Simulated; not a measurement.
**Phonon-limited resistivity of FeSb (P6_3/mmc)**

Aim: how strongly do electrons couple to phonons in FeSb (P6_3/mmc), and what resistivity does that give?

Main program and level: unnamed code; DFT PBEsol, scalar-relativistic, plane waves, PAW.

Most raw output is cut from this account.

## 1. The structure

The structure is hexagonal, space group P6_3/mmc (No. 194). The conventional cell has a = 4.060 Å, b = 4.060 Å, c = 5.130 Å, α = 90.00°, β = 90.00°, γ = 120.00°. Nearest to Fe lie 2 Fe at 2.56 Å and 6 Sb at 2.67 Å. Nearest to Sb lie 6 Fe at 2.67 Å. Farther neighbours are not listed.

## 2. Quick single point

One cheap point first: pressure, gap and cost.

The input, input.yaml:

```yaml
crystal:
  lattice:
    - [4.06, 0.0, 0.0]
    - [-2.03, 3.5160631394, 0.0]
    - [0.0, 0.0, 5.13]
  atoms:
    - { symbol: Fe, position: [0.0, 0.0, 0.0], spin: 4.0 }
    - { symbol: Fe, position: [0.0, 0.0, 0.5], spin: 4.0 }
    - { symbol: Sb, position: [0.3333333333, 0.6666666667, 0.25] }
    - { symbol: Sb, position: [0.6666666667, 0.3333333333, 0.75] }
kpoints:
  mp_grid: { grid: [6, 6, 4] }
hamiltonian:
  xc: pbesol
scf:
  occupations: { method: gaussian, width: 0.1 }
  lower_state_search: "off"
output:
  forces: true
  stress: true
  eigenvalues: true
  populations: true
magnetization:
  spin_polarized: true
```

On the command line:

```bash
> dft run input.yaml --threads 4 --pin off --max-ram 10240MiB --backend cpu --events-out ev --progress --plain --runs-dir out
```

Run time: 2.5 s. Hardware: 4 threads of Arm Neoverse V2, shared host; peak memory 0.45 GiB; 8.9 s of CPU time.

This step gave:

```yaml
magnetization: 3.070 μB
absolute_magnetization: 3.662 μB
site_moments: 1.645, 1.645, -0.06537, -0.06537 μB
pressure: -8.902 GPa
volume_per_atom: 18.31 Å³
metallic_on_mesh: yes
gap_on_the_k_mesh: 0 eV
```

The start is at -8.9 GPa on this mesh and has no gap.

## 3. Rough relaxation

The start is far from rest, so a relaxation with loose thresholds does the first part.

input.yaml, the sections that differ from step 2:

```yaml
crystal:
  lattice:
    - [4.06, 0.0, 0.0]
    - [-2.03, 3.5160631394, 0.0]
    - [0.0, 0.0, 5.13]
  atoms:
    - { symbol: Fe, position: [0.0, 0.0, 0.0], spin: 1.81 }
    - { symbol: Fe, position: [0.0, 0.0, 0.5], spin: 1.81 }
    - { symbol: Sb, position: [0.3333333333, 0.6666666667, 0.25] }
    - { symbol: Sb, position: [0.6666666667, 0.3333333333, 0.75] }
scf:
  occupations: { method: gaussian, width: 0.1 }
relax:
  adjacent_minimum: "off"
  f_tol: 0.05
  max_steps: 80
  cell: { stress_tol: 0.5 }
# kpoints, hamiltonian, output, magnetization: as in step 2
```

The job ended after 9.1 s (4 threads; peak memory 0.47 GiB).

The steps of the relaxation:

| step | energy less that of the first step (eV) | largest force component (eV/Å) | pressure (GPa) | volume (Å³) |
| --- | --- | --- | --- | --- |
| 1 | 0.0000 | 0.0000 | -8.90 | 73.23 |
| 2 | -0.1798 | 0.0000 | 2.43 | 65.42 |
| 3 | -0.1887 | 0.0000 | 0.08 | 66.95 |
| 4* | -0.1859 | 0.0000 | 0.09 | 66.95 |

Relaxation steps marked * repeat the geometry before them on a plane-wave basis chosen anew for their cell, so energy and pressure can jump there.

Forces are held to the 24 operations that the run works with; a distortion that breaks them can't arise in this run.

```
conventional cell, symmetrised  before  after  change
                         a (Å)   4.060  3.950  -2.7 %
                         b (Å)   4.060  3.950  -2.7 %
                         c (Å)   5.130  4.954  -3.4 %
              volume (Å³/atom)   18.31  16.74  -8.6 %
```

The relaxed structure:

```cif
data_structure
_symmetry_space_group_name_H-M 'P 1'
_symmetry_Int_Tables_number 1
_cell_length_a 3.9503
_cell_length_b 3.9503
_cell_length_c 4.9541
_cell_angle_alpha 90.000
_cell_angle_beta 90.000
_cell_angle_gamma 120.000
_cell_volume 66.95
loop_
_atom_site_label
_atom_site_type_symbol
_atom_site_fract_x
_atom_site_fract_y
_atom_site_fract_z
_atom_site_occupancy
Fe1 Fe 0.00000 0.00000 0.00000 1
Fe2 Fe 0.00000 0.00000 0.50000 1
Sb3 Sb 0.33333 0.66667 0.25000 1
Sb4 Sb 0.66667 0.33333 0.75000 1
```

Numbers from this step:

```
magnetization          : 2.394 μB
absolute magnetization : 2.837 μB
site moments           : 1.276, 1.276, -0.04777, -0.04777 μB
pressure               : 0.08515 GPa
volume per atom        : 16.74 Å³
```

The largest force is now zero by symmetry and the largest stress component 0.34 GPa.

## 4. Relaxing cell and atoms

Lattice constant and positions set the bands and the force constants, so the cell is relaxed first.

The input, input.yaml:

```yaml
crystal:
  lattice:
    - [3.9503192915, 0.0, 0.0]
    - [-1.9751596458, 3.4210768595, 0.0]
    - [0.0, 0.0, 4.9540775894]
  atoms:
    - { symbol: Fe, position: [0.0, 0.0, 0.0], spin: 1.4 }
    - { symbol: Fe, position: [0.0, 0.0, 0.5], spin: 1.4 }
    - { symbol: Sb, position: [0.3333333333, 0.6666666667, 0.25] }
    - { symbol: Sb, position: [0.6666666667, 0.3333333333, 0.75] }
kpoints:
  mp_grid: { grid: [9, 9, 6] }
hamiltonian:
  xc: pbesol
scf:
  occupations: { method: gaussian, width: 0.1 }
output:
  forces: true
  stress: true
  eigenvalues: true
  populations: true
  write_density: true
  write_potential: true
  elf: true
  volumetric_format: npy
magnetization:
  spin_polarized: true
relax:
  adjacent_minimum: "off"
  f_tol: 0.005
  max_steps: 80
  cell: { stress_tol: 0.05 }
```

Elapsed: 16 s, on 4 threads; peak memory 0.54 GiB.

Relaxation path:

| step | energy less that of the first step (eV) | largest force component (eV/Å) | pressure (GPa) | volume (Å³) |
| --- | --- | --- | --- | --- |
| 1 | 0.0000 | 0.0000 | -0.41 | 66.95 |
| 2 | -0.0004 | 0.0000 | 0.07 | 66.72 |
| 3 | -0.0004 | 0.0000 | 0.00 | 66.76 |
| 4 | -0.0003 | 0.0000 | 0.00 | 66.76 |

The log counts 1 steps on a newly chosen plane-wave basis, not all of them marked here; energy and pressure can jump at such steps.

```
conventional cell, symmetrised  before  after  change
                         a (Å)   3.950  3.948  -0.1 %
                         b (Å)   3.950  3.948  -0.1 %
                         c (Å)   4.954  4.945  -0.2 %
              volume (Å³/atom)   16.74  16.69  -0.3 %
```

The relaxed structure:

```cif
data_structure
_symmetry_space_group_name_H-M 'P 1'
_symmetry_Int_Tables_number 1
_cell_length_a 3.9483
_cell_length_b 3.9483
_cell_length_c 4.9449
_cell_angle_alpha 90.000
_cell_angle_beta 90.000
_cell_angle_gamma 120.000
_cell_volume 66.76
loop_
_atom_site_label
_atom_site_type_symbol
_atom_site_fract_x
_atom_site_fract_y
_atom_site_fract_z
_atom_site_occupancy
Fe1 Fe 0.00000 0.00000 0.00000 1
Fe2 Fe 0.00000 0.00000 0.50000 1
Sb3 Sb 0.33333 0.66667 0.25000 1
Sb4 Sb 0.66667 0.33333 0.75000 1
```

This step gave:

- magnetization: 2.228 μB
- absolute magnetization: 2.662 μB
- site moments: 1.194, 1.194, -0.04581, -0.04581 μB
- pressure: 0.003934 GPa
- volume per atom: 16.69 Å³

Spin density in the ac plane at fractional y = 1.000, with atoms of Fe within 0.2 Å of it.

Ten even steps from '0' (0.0 e/Å³) to '9' (2.6 e/Å³), each cell a mean:
```
74100000000015
11000000000001
00000000000000
00000000000000
00000000000000
00000000000000
21000000000012
84100000000015
94000000000016
42000000000013
00000000000000
00000000000000
00000000000000
00000000000000
00000000000000
53000000000014
94000000000016
```
Columns run along a (3.9 Å), rows up along c (4.9 Å). Atoms in or near the plane, at fractional coordinates: Fe at (0.00, 0.00), Fe at (0.00, 0.50).

Valence density in the ac plane at fractional y = 1.000, with atoms of Fe within 0.2 Å of it. It is the smooth field of the valence electrons, not physical close to the nuclei.

Values in e/Å³, 17 rows by 14 columns, each cell a mean:
```
21 12  3  1  0  0  0  0  0  0  0  1  5 15
 7  4  1  0  0  0  0  0  0  0  0  1  2  5
 1  1  0  0  0  0  0  0  0  0  0  0  1  1
 0  0  0  0  0  0  0  0  0  0  0  0  0  0
 0  0  0  0  0  0  0  0  0  0  0  0  0  0
 2  1  0  0  0  0  0  0  0  0  0  0  1  1
 9  5  2  0  0  0  0  0  0  0  0  1  2  6
25 14  4  1  0  0  0  0  0  0  0  1  6 18
29 17  4  1  0  0  0  0  0  0  0  1  7 20
13  8  2  1  0  0  0  0  0  0  0  1  3  9
 3  2  1  0  0  0  0  0  0  0  0  0  1  2
 1  0  0  0  0  0  0  0  0  0  0  0  0  0
 0  0  0  0  0  0  0  0  0  0  0  0  0  0
 1  1  0  0  0  0  0  0  0  0  0  0  0  1
 4  2  1  0  0  0  0  0  0  0  0  0  1  3
17 10  3  1  0  0  0  0  0  0  0  1  4 12
31 17  4  1  0  0  0  0  0  0  0  1  7 21
```
Columns run along a (3.9 Å), rows up along c (4.9 Å). Atoms in or near the plane, at fractional coordinates: Fe at (0.00, 0.00), Fe at (0.00, 0.50).

Electrostatic potential energy in the ac plane at fractional y = 1.000, with atoms of Fe within 0.2 Å of it. With pseudopotentials it is smooth inside the atoms' cores, unlike the true potential.

Ten even steps from '_' (-41 eV) to '@' (16 eV), each cell a mean:
```
____==##@@@@@@@@@@@@@@**::__
::--**%%@@@@@@@@@@@@@@%%++::
**##%%@@@@@@@@@@@@@@@@@@%%##
@@@@@@@@@@@@%%%%%%@@@@@@@@@@
%%@@@@@@@@@@%%%%@@@@@@@@@@@@
++**%%@@@@@@@@@@@@@@@@@@%%**
..::++%%@@@@@@@@@@@@@@%%==::
____--##@@@@@@@@@@@@@@**::__
____--##@@@@@@@@@@@@@@**::__
__..++%%@@@@@@@@@@@@@@##--..
==++##@@@@@@@@@@@@@@@@@@**==
%%%%@@@@@@@@%%%%@@@@@@@@@@%%
@@@@@@@@@@@@%%%%%%@@@@@@@@@@
##%%@@@@@@@@@@%%@@@@@@@@@@%%
--==##@@@@@@@@@@@@@@@@%%**==
__..==%%@@@@@@@@@@@@@@##--__
____--##@@@@@@@@@@@@@@**::__
```
Columns run along a (3.9 Å; values clipped at the 3rd and 97th percentile), rows up along c (4.9 Å). Atoms in or near the plane, at fractional coordinates: Fe at (0.00, 0.00), Fe at (0.00, 0.50).

The largest force is now zero by symmetry and the largest stress component 0.015 GPa.

## 5. Relaxing tightly for phonons

No force is left; the cell is relaxed once more with another smearing and tight thresholds.

The input, input.yaml:

```yaml
crystal:
  lattice:
    - [3.9482940823, 0.0, 0.0]
    - [-1.9741470412, 3.4193229768, 0.0]
    - [0.0, 0.0, 4.9448737028]
  atoms:
    - { symbol: Fe, position: [0.0, 0.0, 0.0], spin: 1.31 }
    - { symbol: Fe, position: [0.0, 0.0, 0.5], spin: 1.31 }
    - { symbol: Sb, position: [0.3333333333, 0.6666666667, 0.25] }
    - { symbol: Sb, position: [0.6666666667, 0.3333333333, 0.75] }
kpoints:
  mp_grid: { grid: [9, 9, 6] }
hamiltonian:
  xc: pbesol
scf:
  occupations: { method: gaussian, width: 0.15 }
output:
  forces: true
  stress: true
  eigenvalues: true
  populations: true
magnetization:
  spin_polarized: true
relax:
  adjacent_minimum: "off"
  f_tol: 0.001
  max_steps: 60
  cell: { stress_tol: 0.01 }
```

The job ended after 15 s (4 threads; peak memory 0.53 GiB).

Little changed from the start: no atom moved by 0.005 Å and no cell edge by 0.1 %.

This step gave:

* magnetization: 2.256 μB
* absolute magnetization: 2.697 μB
* site moments: 1.209, 1.209, -0.04661, -0.04661 μB
* pressure: -0.001975 GPa
* volume per atom: 16.70 Å³

The largest force is now zero by symmetry and the largest stress component 0.0062 GPa, small enough for phonons.

## 6. Phonons: q 2×2×2, k 4×4×4

Before any scattering is computed, the phonons show whether the structure is a minimum.

The input, input.yaml:

```yaml
crystal:
  lattice:
    - [3.9499849413, 0.0, 0.0]
    - [-1.9749924707, 3.4207873037, 0.0]
    - [0.0, 0.0, 4.9446404199]
  atoms:
    - { symbol: Fe, position: [0.0, 0.0, 0.0], spin: 1.33 }
    - { symbol: Fe, position: [0.0, 0.0, 0.5], spin: 1.33 }
    - { symbol: Sb, position: [0.3333333333, 0.6666666667, 0.25] }
    - { symbol: Sb, position: [0.6666666667, 0.3333333333, 0.75] }
kpoints:
  mp_grid: { grid: [4, 4, 4] }
hamiltonian:
  xc: pbesol
scf:
  occupations: { method: gaussian, width: 0.15 }
output:
  eigenvalues: true
  populations: true
magnetization:
  spin_polarized: true
phonons:
  method: dfpt
  qmesh: [2, 2, 2]
  temperatures: { t_max: 1000, t_step: 50 }
  qpath:
    path:
      - [[0.0, 0.0, 0.0], [0.5, 0.0, 0.0], [0.33333333, 0.33333333, 0.0], [0.0, 0.0, 0.0], [0.0, 0.0, 0.5], [0.5, 0.0, 0.5], [0.33333333, 0.33333333, 0.5], [0.0, 0.0, 0.5]]
      - [[0.5, 0.0, 0.5], [0.5, 0.0, 0.0]]
      - [[0.33333333, 0.33333333, 0.5], [0.33333333, 0.33333333, 0.0]]
    npoints: 10
```

It took 85 s on 4 threads; peak memory 1.3 GiB; 4.9 min of CPU time.

Numbers from this step:

```
magnetization                                                                  : 2.134 μB
absolute magnetization                                                         : 2.569 μB
site moments                                                                   : 1.150, 1.150, -0.04635, -0.04635 μB
zero point energy                                                              : 0.1283 eV/cell
share of imaginary modes in the plain interpolation between solved wavevectors : 0
highest frequency, solved or plainly interpolated                              : 260.9 cm⁻¹
Debye temperature (second moment)                                              : 341 K
```

Solved on the 2×2×2 mesh alone; all other wavevectors are interpolated. Phonon branches along the path, in cm⁻¹:

```csv
point,branch 1,branch 2,branch 3,branch 4,branch 9,branch 10,branch 11,branch 12
Γ,0,0,0,148,214,243,243,256
halfway,53,74,107,115,232,241,244,254
M,66,76,120,123,233,244,244,255
halfway,74,95,111,116,236,240,244,253
K,91,91,112,124,231,242,242,250
halfway,67,84,106,116,234,242,243,254
Γ,0,0,0,148,214,243,243,256
halfway,54,54,82,141,216,237,237,260
A,104,104,104,104,225,225,249,249
halfway,92,92,105,105,228,228,251,251
L,103,103,106,106,242,242,247,247
halfway,100,100,120,120,245,245,247,247
H,102,102,129,129,246,246,248,248
halfway,91,91,110,110,232,232,251,251
A,104,104,104,104,225,225,249,249
jump to L,103,103,106,106,242,242,247,247
halfway,81,84,113,133,238,240,244,257
M,66,76,120,123,233,244,244,255
jump to H,102,102,129,129,246,246,248,248
halfway,97,97,122,126,224,246,246,254
K,91,91,112,124,231,242,242,250
```

Lowest modes at the softest wavevector of the mesh. The modes at q = (0.000, 0.500, 0.000) (shares of kinetic energy by element, %):

```
mode  frequency (cm⁻¹)  Fe %  Sb %
   1              65.8    20    80
   2              76.0    33    67
   3             119.5    21    79
   4             123.2     0   100
   5             146.7     0   100
   6             159.1     0   100
```

Displacements in mode 1 (65.8 cm⁻¹), the largest set to 1, in the home cell:
```
Fe1  0.00 -0.70  0.20
Fe2  0.00  0.70  0.20
Sb3  0.00  0.00 -1.00
Sb4  0.00  0.00  1.00
```

Displacements in mode 6 (159.1 cm⁻¹), the largest set to 1, in the home cell:
```
Fe1  0.00  0.00  0.00
Fe2  0.00  0.00  0.00
Sb3  0.00 -1.00  0.00
Sb4  0.00 -1.00  0.00
```

Among the solved wavevectors the lowest mode, translations apart, is 65.8 cm⁻¹, so these are real on this k mesh.

## 7. Coupling and resistivity: q 2×2×2, k 4×4×4, scattering 8×8×8

The cheapest meshes give a first estimate and the cost of a run.

input.yaml: that of step 6 with these lines changed.

```diff
@@ -31 +31,5 @@
     npoints: 10
+  electrical_resistivity:
+    mesh: [8, 8, 8]
+    temperatures: [20.0, 50.0, 77.0, 100.0, 150.0, 200.0, 300.0, 400.0, 600.0, 800.0]
+  electron_occupations: "off"
```

The job ended after 3.3 min (4 threads; peak memory 1.4 GiB; 12 min of CPU time).

Numbers from this step:

| Property | Result |
| --- | --- |
| resistivity at 300 K | 17.4 μΩ cm, mean of the axes |
| resistivity times mean free path | 10.7, 10.7, 12.86 × 10⁻¹⁶ Ω m² (xx, yy, zz) |
| coupling constant λ, spin up | 0.2632 |
| coupling constant λ, spin down | 0.4527 |
| log mean phonon energy ħω_log, spin up | 16.27 meV |
| log mean phonon energy ħω_log, spin down | 15.36 meV |
| density of states at the Fermi level, spin up | 1.167 states/eV a spin and cell |
| density of states at the Fermi level, spin down | 1.813 states/eV a spin and cell |
| transport coupling constant λ_tr, spin up | 0.2924, 0.2924, 0.3571 (xx, yy, zz) |
| transport coupling constant λ_tr, spin down | 0.5721, 0.5721, 0.4149 (xx, yy, zz) |
| Drude plasma energy, spin up | 4.439, 4.439, 3.562 eV (xx, yy, zz) |
| Drude plasma energy, spin down | 2.234, 2.234, 2.07 eV (xx, yy, zz) |

One curve a spin channel. The Eliashberg function α²F by phonon energy:

```
phonon energy (meV)   α²F up  α²F tr up  α²F down  α²F tr down
                  2   4.2e-5          0    1.0e-4            0
                  4  0.00141     5.7e-4   0.00261       9.1e-4
                  6  0.00532    0.00314   0.00785      0.00505
                  8   0.0143     0.0114    0.0197       0.0233
                 10    0.103      0.136     0.324        0.382
                 12   0.0856      0.117     0.166        0.205
                 14   0.0575     0.0743    0.0499       0.0606
                 16    0.104      0.127     0.129        0.151
                 18    0.177      0.209     0.227        0.222
                 20  0.00266    0.00374   0.00490      0.00686
                 22   0.0106     0.0105    0.0193       0.0216
                 24   0.0121     0.0116    0.0168       0.0190
                 26   0.0256     0.0282    0.0405       0.0440
                 28    0.151      0.161     0.271        0.377
                 30    0.358      0.433     0.545        0.657
                 32    0.210      0.198     0.266        0.348
```

Some states were left unconverged by the eigensolver. By its own test the run is not converged in the mesh. λ = 0.378 and 17.4 μΩ cm at 300 K. The run's own test puts 40 % between its two finest meshes on the component of the resistivity at 300 K that moves most, so it is not converged. By the run's own test λ of one spin channel moves by 26 % between its two finest scattering meshes.

## 8. Coupling and resistivity: q 3×3×2, k 6×6×4, scattering 12×12×8

The next rung changes the q mesh, which sets the reach of the force constants and couplings; the k mesh of the density and its response; the scattering mesh, which samples the Fermi surface.

input.yaml: that of step 7 with these lines changed.

```diff
@@ -11,3 +11,3 @@
 kpoints:
-  mp_grid: { grid: [4, 4, 4] }
+  mp_grid: { grid: [6, 6, 4] }
 hamiltonian:
@@ -23,3 +23,3 @@
   method: dfpt
-  qmesh: [2, 2, 2]
+  qmesh: [3, 3, 2]
   temperatures: { t_max: 1000, t_step: 50 }
@@ -32,4 +32,3 @@
   electrical_resistivity:
-    mesh: [8, 8, 8]
+    mesh: [12, 12, 8]
     temperatures: [20.0, 50.0, 77.0, 100.0, 150.0, 200.0, 300.0, 400.0, 600.0, 800.0]
-  electron_occupations: "off"
```

Elapsed: 7.2 min, on 4 threads; peak memory 2.5 GiB.

Numbers from this step:

* magnetization: 2.360 μB
* absolute magnetization: 2.800 μB
* site moments: 1.258, 1.258, -0.04741, -0.04741 μB
* zero point energy: 0.1272 eV/cell
* highest frequency, solved or plainly interpolated: 258.9 cm⁻¹
* Debye temperature (second moment): 339 K
* resistivity at 300 K: 19.76 μΩ cm, mean of the axes
* resistivity times mean free path: 10.36, 10.36, 13.08 × 10⁻¹⁶ Ω m² (xx, yy, zz)
* coupling constant λ, spin up: 0.2995
* coupling constant λ, spin down: 0.6376
* log mean phonon energy ħω_log, spin up: 14.64 meV
* log mean phonon energy ħω_log, spin down: 12.81 meV
* density of states at the Fermi level, spin up: 1.101 states/eV a spin and cell
* density of states at the Fermi level, spin down: 2.253 states/eV a spin and cell
* transport coupling constant λ_tr, spin up: 0.3293, 0.3293, 0.4215 (xx, yy, zz)
* transport coupling constant λ_tr, spin down: 0.8398, 0.8398, 0.5451 (xx, yy, zz)

Resistivity, by row:

```csv
T (K),ρ_xx (μΩ cm),ρ_yy,ρ_zz,"ρ by Ziman's lowest order, mean","ρ by relaxation times, mean",within 2 % of the coarser mesh
20,0.03468,0.03468,0.05025,0.09338,0.04707,no
50,0.9333,0.9333,1.666,1.568,1.073,no
77,2.385,2.385,4.461,3.604,2.705,no
100,3.77,3.77,7.092,5.486,4.266,no
150,6.811,6.811,12.81,9.604,7.704,no
200,9.735,9.735,18.29,13.61,11.02,no
300,15.3,15.3,28.69,21.3,17.33,no
400,20.66,20.66,38.63,28.72,23.41,no
600,31.12,31.12,57.74,43.08,35.23,no
800,41.39,41.39,76.2,57.08,46.82,no
```

By its own test the run is not converged in the mesh. λ = 0.527 and 19.8 μΩ cm at 300 K, against 0.378 and 17.4 in the run with q 2×2×2, k 4×4×4, scattering 8×8×8 (+39.1 % and +13.6 %).

(Part 1 of 2 ends here.)

[Logs are printed without paths, hosts, clocks, repeated set-up lines and the standing remarks that a program may print on its own settings, such as how far it seeks lower states.]

[Hosts, paths, dates, database ids (printed as entryN), source tags and the programs' standing remarks are cut or masked in the printed files.]
